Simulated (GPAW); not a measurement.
**Near-edge structure at the F K edge of NaF (Villiaumite, Fm-3m)**

What does one-electron theory with a core hole give for the F K edge of NaF (Villiaumite, Fm-3m)?

Main program and level: GPAW 26.7.0; X-ray absorption from dipole matrix elements to empty bands, plane-wave PAW PBE.

### Step 1. The structure

Symmetry: Fm-3m, No. 225, cubic system. Conventional cell: a = 4.640 Å, b = 4.640 Å, c = 4.640 Å, α = 90.00°, β = 90.00°, γ = 90.00°. Na has 6 F at 2.32 Å nearest. Nearest to F lie 6 Na at 2.32 Å. Farther neighbours and most contacts between anions are not listed.

As a file:

```
Na F
1.0
     0.00000    2.32000    2.32000
     2.32000    0.00000    2.32000
     2.32000    2.32000    0.00000
Na F
1 1
Cartesian
  0.0000 0.0000 0.0000
  2.3200 2.3200 2.3200
```

### Step 2. The field without a hole

A plain self-consistent run shows whether there is a gap, which decides the set-up of the core-hole run.

Contents of scf.py:

```python
import numpy as np
from ase import Atoms
from ase.parallel import parprint, paropen
from gpaw import GPAW, PW, FermiDirac, Mixer, MixerDif, setup_paths
from gpaw.test import gen
setup_paths.insert(0, '.')
gen('F', name='nch1s', xcname='PBE', corehole=(1, 0, 0), write_xml=True)
from gpaw.mpi import world
world.barrier()

atoms = Atoms('NaF',
    cell=[[0, 2.32, 2.32],
     [2.32, 0, 2.32],
     [2.32, 2.32, 0]],
    scaled_positions=[[0, 0, 0],
     [0.5, 0.5, 0.5]],
    pbc=True)
atoms.calc = calc = GPAW(legacy_gpaw=True, mode=PW(500), xc='PBE', setups={1: 'nch1s'},
    kpts={'size': (9, 9, 9), 'gamma': True}, occupations=FermiDirac(0.05),
    charge=0, mixer=Mixer(0.1, 5, 50), maxiter=150,
    convergence={'density': 0.0001}, txt='scf.txt')
energy = atoms.get_potential_energy() + calc.get_reference_energy()
ef = calc.get_fermi_level()
out = dict(energy=energy, fermi=ef, forces=atoms.get_forces().tolist())
parprint(f'all-electron energy {energy:.4f} eV, Fermi level {ef:.4f} eV')
ev = np.array([[calc.get_eigenvalues(k, s) for k in range(len(calc.get_ibz_k_points()))] for s in range(calc.get_number_of_spins())])
out['homo'], out['lumo'], out['counts'] = ev[ev < ef].max(), ev[ev > ef].min(), sorted(set((ev < ef).sum((0, 2)).tolist()))
out['filled'] = (ev[:, 0] < ef).sum(1).tolist()
import json
with paropen('out.json', 'w') as f:
    json.dump(out, f)
```

Command:

```
$ OMP_NUM_THREADS=1 mpirun -n 4 gpaw python scf.py
```

Numbers of over 12 decimals in the logs are rounded to 6 here.

What it wrote:

```text
Input parameters:
  convergence: {density: 0.0001}
  kpts: {gamma: True,
         size: (9, 9, 9)}
  maxiter: 150
  mixer: {backend: pulay,
          beta: 0.1,
          method: separate,
          nmaxold: 5,
          weight: 50}
  mode: {ecut: 500.0,
         name: pw}
  occupations: {fixmagmom: False,
                name: fermi-dirac,
                width: 0.05}
  setups: {1: nch1s}
  xc: PBE

Initialize ...

[... PAW data sets ...]

Reference energy: -7132.691424  # eV

Spin-paired calculation

[... convergence settings ...]
Symmetries present (total): 48
  [... symmetry matrices ...]

729 k-points: 9 x 9 x 9 Monkhorst-Pack grid
35 k-points in the irreducible part of the Brillouin zone
       k-points in crystal coordinates                weights
   0:     0.00000000    0.00000000    0.00000000          1/729
   1:     0.11111111    0.11111111    0.00000000          6/729
   2:     0.11111111    0.11111111    0.11111111          8/729
   3:     0.22222222    0.11111111    0.11111111         12/729
   4:     0.22222222    0.22222222    0.00000000          6/729
   5:     0.22222222    0.22222222    0.11111111         24/729
   6:     0.22222222    0.22222222    0.22222222          8/729
   7:     0.33333333    0.22222222    0.11111111         24/729
   8:     0.33333333    0.22222222    0.22222222         24/729
   9:     0.33333333    0.33333333   -0.33333333         12/729
          ...
  34:     0.44444444    0.44444444    0.44444444          8/729

Wave functions: Plane wave expansion
  Cutoff energy: 500.000 eV
  Number of coefficients (min, max): 609, 650
  Pulay-stress correction: 0.000000 eV/Ang^3 (de/decut=0.000000)
  Using FFTW library
  Wavefunction extrapolation:
    Improved wavefunction reuse through dual PAW basis

Occupation numbers: Fermi-Dirac:
  width: 0.0500  # eV

Eigensolver
   Davidson(niter=2)

Densities:
  Coarse grid: 18*18*18 grid
  Fine grid: 36*36*36 grid
  Total Charge: 0.000000

Density mixing:
  Method: separate
  Backend: pulay
  Linear mixing parameter: 0.1
  old densities: 5
  Width of damping distribution: 1.1
  Damping of long wavelength oscillations: 50

[... Hamiltonian set-up ...]
Number of atoms: 2
Number of atomic orbitals: 11
Number of bands in calculation: 11
Number of valence electrons: 14
Bands to converge: occupied

... initialized

Initializing position-dependent things.

Density initialized from atomic densities
Creating initial wave functions:
  11 bands from LCAO basis set

               F

       Na

Atomic positions and initial magnetic moments

Positions:
   0 Na     0.000000    0.000000    0.000000    ( 0.0000,  0.0000,  0.0000)
   1 F      2.320000    2.320000    2.320000    ( 0.0000,  0.0000,  0.0000)

Unit cell:
           periodic     x           y           z      points  spacing
  1. axis:    yes    0.000000    2.320000    2.320000    18     0.1488
  2. axis:    yes    2.320000    0.000000    2.320000    18     0.1488
  3. axis:    yes    2.320000    2.320000    0.000000    18     0.1488

  Lengths:   3.280975   3.280975   3.280975
  Angles:   60.000000  60.000000  60.000000

Effective grid spacing dv^(1/3) = 0.1624

iter:   1    -8.842787
iter:   2    -8.624262   -1.82  -1.24
iter:   3    -8.402356   -1.34  -1.32
iter:   4    -8.408167   -2.55  -1.51
iter:   5    -8.412270   -3.48  -1.96
iter:   6    -8.411854c  -4.33  -2.80
iter:   7    -8.411692c  -4.95  -2.92
iter:   8    -8.411646c  -5.62  -3.39
iter:   9    -8.411629c  -4.94  -3.54
iter:  10    -8.411628c  -7.27  -4.78c
iter:  11    -8.411628c  -8.53c -4.90c

Converged after 11 iterations.

Dipole moment: (0.000000, -0.000000, -0.000000) |e|*Ang

Energy contributions relative to reference atoms: (reference = -7132.691424)

Kinetic:        +11.616836
Potential:      -10.834438
External:        +0.000000
XC:              -9.388079
Entropy (-ST):   -0.000000
Local:           +0.194054
SIC:             +0.000000
--------------------------
Free energy:     -8.411628
Extrapolated:    -8.411628

Showing only first 2 kpts
 Kpt  Band  Eigenvalues  Occupancy
  0     5     -1.74986    2.00000
  0     6     -1.74986    2.00000
  0     7      4.54943    0.00000
  0     8     20.11968    0.00000

  1     5     -1.80508    2.00000
  1     6     -1.80485    2.00000
  1     7      5.12494    0.00000
  1     8     15.69388    0.00000

Fermi level: -0.05075

Gap: 6.299 eV
Transition (v -> c):
  (s=0, k=0, n=6, [0.00, 0.00, 0.00]) -> (s=0, k=0, n=7, [0.00, 0.00, 0.00])
No difference between direct/indirect transitions

Forces in eV/Ang:
  0 Na    0.00000    0.00000   -0.00000
  1 F     0.00000    0.00000   -0.00000
Scalar-relativistic atomic PBE calculation for F (Fluorine, Z=9)
Core hole in 1s state (1s occupation: 2.0)
300 radial gridpoints.
|------------------------------------------------|
|------------------------------------------------|
[... the atom generator's iteration count ...]

Energy contributions:
-------------------------
Kinetic:      +99.650231
XC:           -10.213739
Potential:   -189.177126
-------------------------
Total:        -99.740635

state      eigenvalue         ekin         rmax
-----------------------------------------------
1s^2.0 :   -24.376589    37.227293        0.114
2s^2.0 :    -1.098729     4.184364        0.764
2p^5.0 :    -0.408283     3.365383        0.707
-----------------------------------------------
(units: Bohr and Hartree)

Generating PAW setup
Kinetic energy of the core from tauc = 74.529793
Cutoffs:
rc(s)=1.200
rc(p)=1.200
rc(d)=1.200
rc(vbar)=1.080
rc(comp)=1.200
rc(nct)=1.200

Kinetic energy of the core states: 74.454586
Charge: 0.0
Core electrons: 2.0
Valence electrons: 7.0
Pseudo-core charge: 0.000368
Shape function alpha=6.944
Pseudo-electron charge 6.025586
state    eigenvalue         norm
--------------------------------
2s(2) :    -1.098729     1.064204
*s    :    -0.098729
2p(5) :    -0.408283     0.779362
*p    :     0.591717
*d    :     0.000000
--------------------------------

Diagonalizing with gridspacing h=0.050

state   all-electron     PAW
-------------------------------
2s:      -1.098729    -1.100423
2p:      -0.408283    -0.410405
*d:                    0.052031
*f:                    0.079032
-------------------------------
all-electron energy -7141.1031 eV, Fermi level -0.0508 eV
```

The job ended after 3.5 s (4 MPI ranks of Arm Neoverse V2, shared host; peak memory 0.16 GiB; 14 s of CPU time).

The mesh shows a gap of 6.30 eV, so the hole is first treated in a charged cell, without the excited electron.

### Step 3. Spectrum without a core hole, F atom 2

Without a hole the spectrum is the empty density of states of the right symmetry on the absorber, weighted by matrix elements. It needs only the small cell and serves as the baseline. The data set with a hole of occupation 0 only carries the core orbital.

The absorber has 6 Na at 2.32 Å (octahedral, site symmetry m-3m).

Contents of xas.py:

```python
import numpy as np
from ase import Atoms
from ase.parallel import parprint, paropen
from gpaw import GPAW, PW, FermiDirac, Mixer, MixerDif, setup_paths
from gpaw.test import gen
setup_paths.insert(0, '.')
gen('F', name='nch1s', xcname='PBE', corehole=(1, 0, 0), write_xml=True)
from gpaw.mpi import world
world.barrier()

atoms = Atoms('NaF',
    cell=[[0, 2.32, 2.32],
     [2.32, 0, 2.32],
     [2.32, 2.32, 0]],
    scaled_positions=[[0, 0, 0],
     [0.5, 0.5, 0.5]],
    pbc=True)
atoms.calc = calc = GPAW(legacy_gpaw=True, mode=PW(500), xc='PBE', setups={1: 'nch1s'},
    kpts={'size': (9, 9, 9), 'gamma': True}, occupations=FermiDirac(0.02),
    charge=0, mixer=Mixer(0.1, 5, 50), maxiter=150,
    convergence={'density': 0.0001}, txt='scf.txt')
energy = atoms.get_potential_energy() + calc.get_reference_energy()
ef = calc.get_fermi_level()
out = dict(energy=energy, fermi=ef, forces=atoms.get_forces().tolist())
parprint(f'all-electron energy {energy:.4f} eV, Fermi level {ef:.4f} eV')
ev = np.array([[calc.get_eigenvalues(k, s) for k in range(len(calc.get_ibz_k_points()))] for s in range(calc.get_number_of_spins())])
out['homo'], out['lumo'], out['counts'] = ev[ev < ef].max(), ev[ev > ef].min(), sorted(set((ev < ef).sum((0, 2)).tolist()))
out['filled'] = (ev[:, 0] < ef).sum(1).tolist()

from ase.units import Ha
from gpaw.xas import dipole_matrix_elements
nb = int(calc.get_number_of_electrons() / 2) + 18
top = nb
nscf = calc.fixed_density(kpts={'size': (8, 8, 8), 'gamma': True},
    convergence={'eigenstates': 1.0}, txt='nscf.txt')
nscf.diagonalize_full_hamiltonian(nbands=nb)
cell = atoms.cell.array
ops = [cell.T @ U.T @ np.linalg.inv(cell.T) for U in nscf.wfs.kd.symmetry.op_scc]
filled = [7]  # bands filled in the ground state, by spin
E = np.arange(-25, 34, 0.1)
fwhm = np.interp(E, [4, 25], [0.9, 3.5])
Y, X, zero, highest = 0, 0, 1e9, 1e9
for spin in range(nscf.get_number_of_spins()):
    wfs = nscf.wfs
    A = dipole_matrix_elements(wfs.setups[1])
    eps = np.zeros((wfs.kd.nibzkpts, nb))
    d = np.zeros((3, A.shape[1], wfs.kd.nibzkpts, nb), complex)
    for kpt in wfs.kpt_u:
        if kpt.s == spin and 1 in kpt.P_ani:
            eps[kpt.k] = kpt.eps_n * Ha
            d[:, :, kpt.k] = (kpt.weight * wfs.nspins / 2) ** 0.5 * np.inner(A, kpt.P_ani[1])
    world.sum(eps)
    world.sum(d)
    T = np.einsum('amkn,bmkn->abkn', d, d.conj()).real
    T = sum(np.einsum('ai,ijkn,bj->abkn', R, T, R) for R in ops) / len(ops)
    empty = np.ones_like(eps, bool) & (np.arange(nb) >= filled[spin])
    zero, highest = min(zero, eps[empty].min()), min(highest, eps[:, top - 1].min())
    lines = [(eps, T, empty)] if spin == 0 else lines + [(eps, T, empty)]
for eps, T, empty in lines:
    f = np.einsum('aakn->akn', T).reshape(3, -1)
    x = eps.ravel() - zero
    w = np.interp(x, E, fwhm) / 2.35482
    g = np.exp(-0.5 * ((E[:, None] - x) / w) ** 2) / (w * (2 * np.pi) ** 0.5)
    Y = Y + (f * empty.ravel()) @ g.T
    X = X + (f * ~empty.ravel()) @ g.T
out.update(E=E.round(2).tolist(), xas=Y.tolist(), xes=X.tolist(), zero=zero, valid=highest - zero, nk=len(eps), nb=nb)
for i in range(0, len(E), 10):
    parprint(f'{E[i]:7.2f}', *(f'{v:10.3e}' for v in Y[:, i]))
import json
with paropen('out.json', 'w') as f:
    json.dump(out, f)
```

Command:

```
$ OMP_NUM_THREADS=1 mpirun -n 4 gpaw python xas.py
```

What it wrote:

```text
Input parameters:
  convergence: {density: 0.0001}
  kpts: {gamma: True,
         size: (9, 9, 9)}
  maxiter: 150
  mixer: {backend: pulay,
          beta: 0.1,
          method: separate,
          nmaxold: 5,
          weight: 50}
  mode: {ecut: 500.0,
         name: pw}
  occupations: {fixmagmom: False,
                name: fermi-dirac,
                width: 0.02}
  setups: {1: nch1s}
  xc: PBE

Initialize ...

[...]
*p    :     0.591717
*d    :     0.000000
--------------------------------

Diagonalizing with gridspacing h=0.050

state   all-electron     PAW
-------------------------------
2s:      -1.098729    -1.100423
2p:      -0.408283    -0.410405
*d:                    0.052031
*f:                    0.079032
-------------------------------
all-electron energy -7141.1031 eV, Fermi level -0.0508 eV
[...]
32.00  2.008e-05  2.008e-05  2.008e-05
  33.00  2.328e-05  2.328e-05  2.328e-05
[key lines of the parts left out:]
Converged after 11 iterations.
Dipole moment: (0.000000, -0.000000, -0.000000) |e|*Ang
Free energy:     -8.411628
Fermi level: -0.05075
```

Elapsed: 8.7 s, on 4 MPI ranks; peak memory 0.21 GiB.

The F K spectrum, F atom 2, no core hole (energy from the lowest empty level; intensity scaled to a mean of 1 over the first 20 eV):

```
E (eV)  intensity
  -2.0       0.00
  -1.4       0.00
  -0.8       0.00
  -0.2       0.00
   0.4       0.04
   1.0       0.11
   1.6       0.28
   2.2       0.32
   2.8       0.64
   3.4       0.70
   4.0       0.94
   4.6       1.15
   5.2       1.18
   5.8       1.83
   6.4       3.07
   7.0       3.14
   7.6       1.77
   8.2       0.85
   8.8       0.64
   9.4       0.60
  10.0       0.56
  10.6       0.56
  11.2       0.67
  11.8       0.94
  12.4       1.31
  13.0       1.64
  13.6       1.69
  14.2       1.42
  14.8       1.09
  15.4       0.89
  16.0       0.80
  16.6       0.76
  17.2       0.71
  17.8       0.65
  18.4       0.62
  19.0       0.68
  19.6       0.83
  20.2       1.06
  20.8       1.32
  21.4       1.56
  22.0       1.69
  22.6       1.67
  23.2       1.52
  23.8       1.31
  24.4       1.12
  25.0       0.99
  25.6       0.94
  26.2       0.93
  26.8       0.92
  27.4       0.88
  28.0       0.79
  28.6       0.67
  29.2       0.56
  29.8       0.47
  30.4       0.43
  31.0       0.42
  31.6       0.45
```

Main maxima below 24 eV (height): 6.7 eV (3.36), 13.4 eV (1.71) and 22.2 eV (1.70). A K edge sees empty p states on the absorber.

The same matrix elements for filled bands give the F K emission of F atom 2 (ground-state approximation; energy from the lowest empty level, largest value 1):

```
E (eV)  emission
-24.00      0.00
-23.25      0.00
-22.50      0.00
-21.75      0.00
-21.00      0.00
-20.25      0.00
-19.50      0.00
-18.75      0.00
-18.00      0.00
-17.25      0.00
-16.50      0.00
-15.75      0.00
-15.00      0.00
-14.25      0.00
-13.50      0.00
-12.75      0.00
-12.00      0.00
-11.25      0.00
-10.50      0.00
 -9.75      0.00
 -9.00      0.00
 -8.25      0.07
 -7.50      0.52
 -6.75      0.99
 -6.00      0.26
 -5.25      0.00
 -4.50      0.00
 -3.75      0.00
 -3.00      0.00
 -2.25      0.00
 -1.50      0.00
 -0.75      0.00
  0.00      0.00
  0.75      0.00
  1.50      0.00
  2.25      0.00
  3.00      0.00
```

Emission maxima: -6.8 eV (1.00).

### Step 4. Supercell without a hole, the energy reference

The photon energy needs a difference of total energies, so the cell and mesh of the coming hole run are first run without a hole.

Edit scf.py of step 2 so:

```diff
@@ -10,11 +10,25 @@
 
-atoms = Atoms('NaF',
-    cell=[[0, 2.32, 2.32],
-     [2.32, 0, 2.32],
-     [2.32, 2.32, 0]],
+atoms = Atoms('Na8F8',
+    cell=[[0, 4.64, 4.64],
+     [4.64, 0, 4.64],
+     [4.64, 4.64, 0]],
     scaled_positions=[[0, 0, 0],
-     [0.5, 0.5, 0.5]],
+     [0, 0, 0.5],
+     [0, 0.5, 0],
+     [0.5, 0, 0],
+     [0, 0.5, 0.5],
+     [0.5, 0, 0.5],
+     [0.5, 0.5, 0],
+     [0.5, 0.5, 0.5],
+     [0.25, 0.25, 0.25],
+     [0.25, 0.25, 0.75],
+     [0.25, 0.75, 0.25],
+     [0.75, 0.25, 0.25],
+     [0.25, 0.75, 0.75],
+     [0.75, 0.25, 0.75],
+     [0.75, 0.75, 0.25],
+     [0.75, 0.75, 0.75]],
     pbc=True)
-atoms.calc = calc = GPAW(legacy_gpaw=True, mode=PW(500), xc='PBE', setups={1: 'nch1s'},
-    kpts={'size': (9, 9, 9), 'gamma': True}, occupations=FermiDirac(0.05),
+atoms.calc = calc = GPAW(legacy_gpaw=True, mode=PW(500), xc='PBE', setups={8: 'nch1s'},
+    kpts={'size': (4, 4, 4), 'gamma': True}, occupations=FermiDirac(0.02),
     charge=0, mixer=Mixer(0.1, 5, 50), maxiter=150,
```

Command:

```
$ OMP_NUM_THREADS=1 mpirun -n 4 gpaw python scf.py
```

What it wrote:

```text
Input parameters:
  convergence: {density: 0.0001}
  kpts: {gamma: True,
         size: (4, 4, 4)}
  maxiter: 150
  mixer: {backend: pulay,
          beta: 0.1,
          method: separate,
          nmaxold: 5,
          weight: 50}
  mode: {ecut: 500.0,
         name: pw}
  occupations: {fixmagmom: False,
                name: fermi-dirac,
                width: 0.02}
  setups: {8: nch1s}
  xc: PBE

Initialize ...

[...]
2s(2) :    -1.098729     1.064204
*s    :    -0.098729
2p(5) :    -0.408283     0.779362
*p    :     0.591717
*d    :     0.000000
--------------------------------

Diagonalizing with gridspacing h=0.050

state   all-electron     PAW
-------------------------------
2s:      -1.098729    -1.100423
2p:      -0.408283    -0.410405
*d:                    0.052031
*f:                    0.079032
-------------------------------
all-electron energy -57128.8514 eV, Fermi level -0.0496 eV
[key lines of the parts left out:]
Converged after 12 iterations.
Dipole moment: (-0.000000, -0.000000, -0.000000) |e|*Ang
Free energy:    -67.321013
Fermi level: -0.04957
```

The job ended after 21 s (4 MPI ranks; peak memory 0.31 GiB).

Reference energy: -57128.851 eV with the cores included.

(Continued in part 2 of 3.)

[Banner, clock and machine lines of the logs are left out without a mark of their own.]

[Logs are printed without paths, hosts, clocks, repeated set-up lines and the standing remarks that a program may print on its own settings, such as how far it seeks lower states.]

[Hosts, paths, dates, database ids (printed as entryN), source tags and the programs' standing remarks are cut or masked in the printed files.]

[Lists of maxima count a maximum above −3 eV only where it reaches 4 % of the highest in the window and stands out from its surroundings by 2 % of it (1.5 % where it reaches 55 %); shoulders and weaker maxima are passed over, and of the rest the first, up to two pre-edge ones and the few strongest are named.]
